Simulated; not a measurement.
**Ti (model cell, started as body-centred cubic): phonons and vibrational spectra**

Aim: the vibrations of Ti (model cell, started as body-centred cubic), their spectra, and whether the structure is stable.

Main program and level: unnamed code; DFT LDA, scalar-relativistic, plane waves, PAW; PAW set soft_1.

This is a report of a sequence of runs, with most program output left out.

This is not the structure that Ti takes at ambient pressure and room temperature (hexagonal, No. 194); it is a model or a phase of other conditions.

## 1. The structure

Symmetry: Im-3m, No. 229, cubic system. The conventional cell has a = 3.250 Å, b = 3.250 Å, c = 3.250 Å, α = 90.00°, β = 90.00°, γ = 90.00°. Ti has 8 Ti at 2.81 Å nearest.

## 2. Rough relaxation

A rough relaxation comes first, because large forces or stress need no tight tolerances yet.

input.yaml reads:

```yaml
crystal:
  lattice:
    - [-1.625, 1.625, 1.625]
    - [1.625, -1.625, 1.625]
    - [1.625, 1.625, -1.625]
  atoms:
    - { symbol: Ti, position: [0.0, 0.0, 0.0] }
kpoints:
  mp_grid: { grid: [8, 8, 8] }
hamiltonian:
  xc: lda
  pseudopotentials: { kind: paw, paw: { folder: soft_1 }, xc_functional: pbe }
scf:
  occupations: { method: gaussian, width: 0.1 }
output:
  forces: true
  stress: true
  eigenvalues: true
relax:
  adjacent_minimum: "off"
  f_tol: 0.05
  max_steps: 80
  cell: { stress_tol: 0.5 }
```

Launch:

```
dft run input.yaml --threads 8 --pin off --max-ram 16384MiB --backend cpu --events-out ev --progress --plain --runs-dir out
```

Elapsed: 0.41 s, on 8 threads of AMD EPYC 9B45 (Zen 5), shared host; peak memory 0.33 GiB.

The steps of the relaxation:

| step | energy less that of the first step (eV) | largest force component (eV/Å) | pressure (GPa) | volume (Å³) |
| --- | --- | --- | --- | --- |
| 1 | 0.0000 | 0.0000 | -8.35 | 17.16 |
| 2 | -0.0107 | 0.0000 | 8.63 | 14.92 |
| 3 | -0.0351 | 0.0000 | -0.72 | 15.98 |
| 4 | -0.0353 | 0.0000 | -0.03 | 15.89 |
| 5* | -0.0351 | 0.0000 | -0.02 | 15.89 |

Relaxation steps marked * repeat the geometry before them on a plane-wave basis chosen anew for their cell, so energy and pressure can jump there.

| conventional cell, symmetrised | before | after | change |
| --- | --- | --- | --- |
| a (Å) | 3.250 | 3.168 | -2.5 % |
| b (Å) | 3.250 | 3.168 | -2.5 % |
| c (Å) | 3.250 | 3.168 | -2.5 % |
| volume (Å³/atom) | 17.16 | 15.89 | -7.4 % |

The relaxed structure:

```xyz
1
Lattice="-1.5839 1.5839 1.5839 1.5839 -1.5839 1.5839 1.5839 1.5839 -1.5839" Properties=species:S:1:pos:R:3 pbc="T T T"
Ti    0.0000    0.0000    0.0000
```

This step gave:

```
pressure          : -0.01973 GPa
volume per atom   : 15.89 Å³
gap on the k-mesh : 0 eV
```

In this step the volume went from 17.16 to 15.89 Å³/atom.

## 3. Bringing the structure to rest

The cell and atoms are relaxed, since residual forces and stress would shift the frequencies.

input.yaml, the sections that differ from step 2:

```yaml
crystal:
  lattice:
    - [-1.5838515215, 1.5838515215, 1.5838515215]
    - [1.5838515215, -1.5838515215, 1.5838515215]
    - [1.5838515215, 1.5838515215, -1.5838515215]
  atoms:
    - { symbol: Ti, position: [0.0, 0.0, 0.0] }
kpoints:
  mp_grid: { grid: [18, 18, 18] }
output:
  forces: true
  stress: true
  eigenvalues: true
  write_density: true
  write_potential: true
  elf: true
  volumetric_format: npy
relax:
  adjacent_minimum: "off"
  f_tol: 0.005
  max_steps: 80
  cell: { stress_tol: 0.05 }
# hamiltonian, scf: as in step 2
```

Run time: 0.76 s. Hardware: 8 threads; peak memory 0.41 GiB.

Little changed from the start: no atom moved by 0.005 Å and no cell edge by 0.1 %.

Numbers from this step:

```yaml
pressure: -0.001764 GPa
volume_per_atom: 15.85 Å³
```

Electrostatic potential energy in the ac plane of the conventional cell at fractional y = 0.000, with atoms of Ti within 0.2 Å of it. With pseudopotentials it is smooth inside the atoms' cores, unlike the true potential.

Values in eV, 14 rows by 14 columns, each cell a mean:
```
-28 -28 -24 -15   1  12  15  16  14   9  -4 -18 -26 -28
-27 -26 -20  -9   5  13  15  16  15  11   1 -13 -23 -26
-20 -17 -10   1  10  14  15  16  15  13   8  -2 -13 -18
 -5  -3   4  10  13  15  16  16  16  14  12   8   1  -4
  9  10  12  13  15  15  16  16  16  15  14  13  11   9
 14  14  15  15  16  16  16  16  16  16  16  15  15  14
 15  16  16  16  16  16  16  16  16  16  16  16  16  16
 15  15  15  16  16  16  16  16  16  16  16  15  15  15
 11  12  13  14  15  16  16  16  16  15  15  14  13  12
 -1   2   7  11  13  15  16  16  16  15  13  10   5   1
-16 -14  -6   4  11  14  16  16  15  13  10   1  -9 -15
-25 -24 -17  -6   7  13  15  16  15  12   4 -10 -20 -24
-28 -28 -24 -14   2  12  15  16  14  10  -3 -17 -26 -28
-28 -28 -25 -16  -1  11  15  15  14   9  -5 -20 -27 -28
```
Columns run along a (3.2 Å; values clipped at the 3rd and 97th percentile), rows up along c (3.2 Å), edges of the conventional cell, whose origin can differ from the input's. Atoms in or near the plane, at fractional coordinates: Ti at (0.00, 0.00).

ELF in the ac plane of the conventional cell at fractional y = 0.000, with atoms of Ti within 0.2 Å of it. It is the smooth field of the valence electrons, not physical close to the nuclei.

Ten even steps from '_' (0.16) to '@' (0.72), each cell a mean:
```
@@@@@@++..__--==::__..##@@@@
@@@@%%--__..==++--____++@@@@
##**==..__::++**++..__..++##
::..____..==******--..____..
______::==++******++--..____
::::==++**++++++++****++--::
==++********++++++******++==
----==++****++++++****++==--
____..--++++****++++==::..__
..______::++******==..____..
**++::____--++**++::__..--++
@@@@**::__..==**==____==%%@@
@@@@@@++____--++::__..**@@@@
##@@@@**..__--==::__::##@@@@
```
Columns run along a (3.2 Å), rows up along c (3.2 Å), edges of the conventional cell, whose origin can differ from the input's. Atoms in or near the plane, at fractional coordinates: Ti at (0.00, 0.00).

Valence density in the ac plane of the conventional cell at fractional y = 0.000, with atoms of Ti within 0.2 Å of it. It is the smooth field of the valence electrons, not physical close to the nuclei.

Ten even steps from '0' (0 e/Å³) to '9' (12 e/Å³), each cell a mean:
```
87310000000157
54200000000135
21000000000011
00000000000000
00000000000000
00000000000000
00000000000000
00000000000000
00000000000000
00000000000000
11000000000001
43100000000023
86310000000147
98410000000258
```
Columns run along a (3.2 Å), rows up along c (3.2 Å), edges of the conventional cell, whose origin can differ from the input's. Atoms in or near the plane, at fractional coordinates: Ti at (0.00, 0.00).

In this step the volume went from 15.89 to 15.85 Å³/atom.

## 4. Tight relaxation

Phonons need a cell at rest on their own settings, so the relaxation is repeated with tight tolerances on forces and stress, using the mesh and the filling of the phonon run that follows.

input.yaml, the sections that differ from step 3:

```yaml
crystal:
  lattice:
    - [-1.582551038, 1.582551038, 1.582551038]
    - [1.582551038, -1.582551038, 1.582551038]
    - [1.582551038, 1.582551038, -1.582551038]
  atoms:
    - { symbol: Ti, position: [0.0, 0.0, 0.0] }
scf:
  occupations: { method: methfessel_paxton, width: 0.2 }
relax:
  adjacent_minimum: "off"
  f_tol: 0.001
  max_steps: 60
  cell: { stress_tol: 0.01 }
# kpoints, hamiltonian, output: as in step 3
```

Run time: 0.71 s. Hardware: 8 threads; peak memory 0.39 GiB; 3.5 s of CPU time.

Little changed from the start: no atom moved by 0.005 Å and no cell edge by 0.1 %.

Numbers from this step:

```
pressure        : -5.39e-4 GPa
volume per atom : 15.84 Å³
```

Valence density in the ac plane of the conventional cell at fractional y = 0.000, with atoms of Ti within 0.2 Å of it. It is the smooth field of the valence electrons, not physical close to the nuclei.

Ten even steps from '_' (0 e/Å³) to '@' (12 e/Å³), each cell a mean:
```
%%##--..______________..++##
++==::________________..--++
::..____________________....
____________________________
____________________________
____________________________
____________________________
____________________________
____________________________
____________________________
....______________________..
==--..__________________::--
%%**--..______________..==##
@@%%==..______________::++%%
```
Columns run along a (3.2 Å), rows up along c (3.2 Å), edges of the conventional cell, whose origin can differ from the input's. Atoms in or near the plane, at fractional coordinates: Ti at (0.00, 0.00).

Electrostatic potential energy in the ac plane of the conventional cell at fractional y = 0.000, with atoms of Ti within 0.2 Å of it. With pseudopotentials it is smooth inside the atoms' cores, unlike the true potential.

Values in eV, 14 rows by 14 columns, each cell a mean:
```
-28 -28 -24 -15   1  12  15  16  14   9  -4 -18 -26 -28
-27 -26 -20  -9   5  13  15  16  15  11   1 -13 -23 -26
-20 -17 -10   1  10  14  15  16  15  13   8  -2 -13 -18
 -5  -3   4  10  13  15  16  16  16  14  12   8   1  -4
  9  10  12  13  15  15  16  16  16  15  14  13  11   9
 14  14  15  15  16  16  16  16  16  16  16  15  15  14
 15  16  16  16  16  16  16  16  16  16  16  16  16  16
 15  15  15  16  16  16  16  16  16  16  16  15  15  15
 11  12  13  14  15  16  16  16  16  15  15  14  13  12
 -1   2   7  11  13  15  16  16  16  15  13  10   5   1
-16 -14  -6   4  11  14  16  16  15  13  10   1  -9 -15
-25 -24 -17  -6   7  13  15  16  15  12   4 -10 -20 -24
-28 -28 -24 -14   2  12  15  16  14  10  -3 -17 -26 -28
-28 -28 -25 -16  -1  11  15  15  14   9  -5 -20 -27 -28
```
Columns run along a (3.2 Å; values clipped at the 3rd and 97th percentile), rows up along c (3.2 Å), edges of the conventional cell, whose origin can differ from the input's. Atoms in or near the plane, at fractional coordinates: Ti at (0.00, 0.00).

ELF in the ac plane of the conventional cell at fractional y = 0.000, with atoms of Ti within 0.2 Å of it. It is the smooth field of the valence electrons, not physical close to the nuclei.

Ten even steps from '0' (0.16) to '9' (0.72), each cell a mean:
```
99951034201799
99830145300599
76410256510157
21001466631001
00024566653100
22456555566532
45666655566654
33456655566543
00135566554210
10002566641001
65200356520135
99620146400489
99950035201699
79961034202799
```
Columns run along a (3.2 Å), rows up along c (3.2 Å), edges of the conventional cell, whose origin can differ from the input's. Atoms in or near the plane, at fractional coordinates: Ti at (0.00, 0.00).

The forces vanish by symmetry and the pressure is -0.001 GPa, within the tolerances set. The cell now holds 15.84 Å³/atom.

## 5. Response at finite wavevector

Stability and thermal properties need the whole zone. Linear response on a 6×6×6 q mesh gives force constants as far as a supercell of that size would.

input.yaml, the sections that differ from step 4:

```yaml
crystal:
  lattice:
    - [-1.5821734396, 1.5821734396, 1.5821734396]
    - [1.5821734396, -1.5821734396, 1.5821734396]
    - [1.5821734396, 1.5821734396, -1.5821734396]
  atoms:
    - { symbol: Ti, position: [0.0, 0.0, 0.0] }
output:
  eigenvalues: true
phonons:
  method: dfpt
  qmesh: [6, 6, 6]
  temperatures: { t_max: 1000, t_step: 50 }
  qpath:
    path:
      - [[0.0, 0.0, 0.0], [0.5, -0.5, 0.5], [0.0, 0.0, 0.5], [0.0, 0.0, 0.0], [0.25, 0.25, 0.25], [0.5, -0.5, 0.5]]
      - [[0.25, 0.25, 0.25], [0.0, 0.0, 0.5]]
    npoints: 10
# kpoints, hamiltonian, scf: as in step 4
# relax: removed
```

It took 64 s on 8 threads; peak memory 2.7 GiB.

This step gave:

| Item | Value |
| --- | --- |
| sum-rule residual before enforcement | 3.72e-6 eV/Å² |
| lowest frequency on the path | -154.5 cm⁻¹ |
| highest frequency on the path or at a solved wavevector | 231.9 cm⁻¹ |
| lowest mode on the q mesh (acoustic modes at Γ apart) | -154.5 cm⁻¹ |

Frequencies (cm⁻¹) solved at each irreducible wavevector; negative means imaginary. Frequencies by wavevector, by row:

| q in reciprocal lattice units | star | mode 1 | mode 2 | mode 3 |
| --- | --- | --- | --- | --- |
| 0 0 0 | 1 | 0 | 0 | 0 |
| 0 0 0.1667 | 12 | -37.4 | 62.8 | 124.6 |
| 0 0 0.3333 | 12 | -113.8 | 104.1 | 192.7 |
| 0 0 -0.5 | 6 | -154.5 | 143.9 | 156.5 |
| 0 0.1667 0.1667 | 24 | -80 | 46.8 | 196 |
| 0 0.1667 0.3333 | 48 | -117.8 | 114.9 | 182.3 |
| 0 0.3333 0.3333 | 8 | -39.7 | 87.5 | 87.5 |
| 0.1667 0.1667 0.1667 | 8 | -107.5 | -107.5 | 197.5 |
| 0.1667 0.1667 0.3333 | 12 | -106.6 | -52.2 | 47.7 |
| 0.1667 0.1667 -0.1667 | 6 | 94.2 | 94.2 | 121.8 |
| 0.1667 0.3333 -0.3333 | 24 | 39.2 | 147.7 | 186.4 |
| 0.1667 -0.5 -0.5 | 12 | 96 | 180 | 180.6 |
| 0.1667 -0.5 -0.3333 | 24 | 135.6 | 171.4 | 202.6 |
| 0.3333 0.3333 -0.3333 | 6 | 195.2 | 200.6 | 200.6 |
| 0.3333 -0.5 -0.5 | 12 | 217.3 | 218.2 | 221 |
| -0.5 -0.5 -0.5 | 1 | 231.4 | 231.4 | 231.4 |

Interpolated from a 6×6×6 q mesh. Phonon branches along the path, in cm⁻¹:

| point | branch 1 | branch 2 | branch 3 |
| --- | --- | --- | --- |
| Γ | 0 | 0 | 0 |
| halfway | 119 | 147 | 147 |
| H | 231 | 231 | 231 |
| halfway | 178 | 202 | 204 |
| N | -154 | 144 | 156 |
| halfway | -68 | 79 | 171 |
| Γ | 0 | 0 | 0 |
| halfway | -90 | -90 | 212 |
| P | -103 | -103 | -103 |
| halfway | 113 | 166 | 166 |
| H | 231 | 231 | 231 |
| jump to P | -103 | -103 | -103 |
| halfway | -124 | 86 | 119 |
| N | -154 | 144 | 156 |

Tetrahedra on a 30×30×30 mesh, mean over bins of 5 cm-1. Interpolated from a 6×6×6 q mesh. Phonon density of states against wavenumber; read off at these points:

wavenumber (cm⁻¹), phonon density of states (1/cm⁻¹/cell) and a bar:
```
     -152     0.0007 
     -142     0.0030 ###
     -132     0.0052 ######
     -122     0.0079 #########
     -118     0.0097 ###########
     -112     0.0091 ###########
     -102     0.0094 ###########
      -92     0.0074 #########
      -78     0.0059 #######
      -68     0.0052 ######
      -58     0.0045 #####
      -48     0.0037 ####
      -38     0.0032 ###
      -28     0.0029 ###
      -18     0.0025 ##
       -8     0.0023 ##
        2     0.0022 ##
       12     0.0023 ##
       22     0.0026 ##
       32     0.0031 ###
       48     0.0043 ####
       58     0.0053 ######
       68     0.0062 #######
       78     0.0069 ########
       88     0.0074 ########
       98     0.0079 #########
      108     0.0084 ##########
      118     0.0093 ###########
      128     0.0103 ############
      138     0.0116 ##############
      148     0.0128 ###############
      158     0.0144 #################
      172     0.0157 ###################
      182     0.0178 ######################
      192     0.0245 ##############################
      202     0.0216 ##########################
      212     0.0125 ###############
      222     0.0073 ########
      232     0.0017 #
```

Second derivatives of the energy by pair, one row for each kind of neighbour of each atom listed. Each entry sums the pair over the periodic images of the supercell that the q mesh stands for, and in a polar crystal it holds the long-range dipole part too. Force constants by pair, by row:

| atom | neighbour | distance (Å) | third of the trace (eV/Å²) | along the pair's line (eV/Å²) |
| --- | --- | --- | --- | --- |
| Ti1 | itself | 0 | 2.839 | – |
| Ti1 | Ti | 2.74 | -0.5856 | -1.765 |
| Ti1 | Ti | 3.164 | 0.562 | 0.852 |
| Ti1 | Ti | 4.475 | -0.0753 | -0.43 |
| Ti1 | Ti | 5.247 | -0.0263 | -0.1093 |
| Ti1 | Ti | 5.481 | 0.0037 | 0.0192 |
| Ti1 | Ti | 6.329 | -0.0616 | -0.2064 |
| Ti1 | Ti | 6.897 | 0.0288 | 0.1339 |
| Ti1 | Ti | 7.076 | -0.005 | 0.0304 |

Symmetry leaves 16 wavevectors to solve. The lowest mode among them, the acoustic zeros apart, lies at q = (0, 0, -0.5) and is imaginary, 154.5i cm⁻¹, so the energy falls along it.

## 6. Results

```json
{
 "space group after relaxation (within 0.01 Å)": "Im-3m",
 "volume per atom": "15.8 Å³",
 "electronic character": "no gap on this mesh",
 "lowest mode on the q mesh (acoustic modes at Γ apart)": "-155 cm⁻¹",
 "highest frequency on the path or at a solved wavevector": "232 cm⁻¹",
 "imaginary modes on the 6×6×6 q mesh": "yes"
}
```

Modes are clearly imaginary (beyond 10i cm⁻¹) at 8 of the 16 irreducible wavevectors, most at q = (0, 0, -0.5) (154.5i cm⁻¹), so this structure is not a minimum of the energy. With no gap, or one that is small against the smearing, the frequencies hang on the k mesh and the smearing, most of all near Kohn anomalies. The PAW files were made for PBE and serve the other functionals too. The starting cell was built on a prototype and not taken from a measurement, so the phase need not exist. These are harmonic frequencies at zero temperature: anharmonic shifts, linewidths and thermal expansion are left out.

[Logs are printed without paths, hosts, clocks, repeated set-up lines and the standing remarks that a program may print on its own settings, such as how far it seeks lower states.]

[Hosts, paths, dates, database ids (printed as entryN), source tags and the programs' standing remarks are cut or masked in the printed files.]
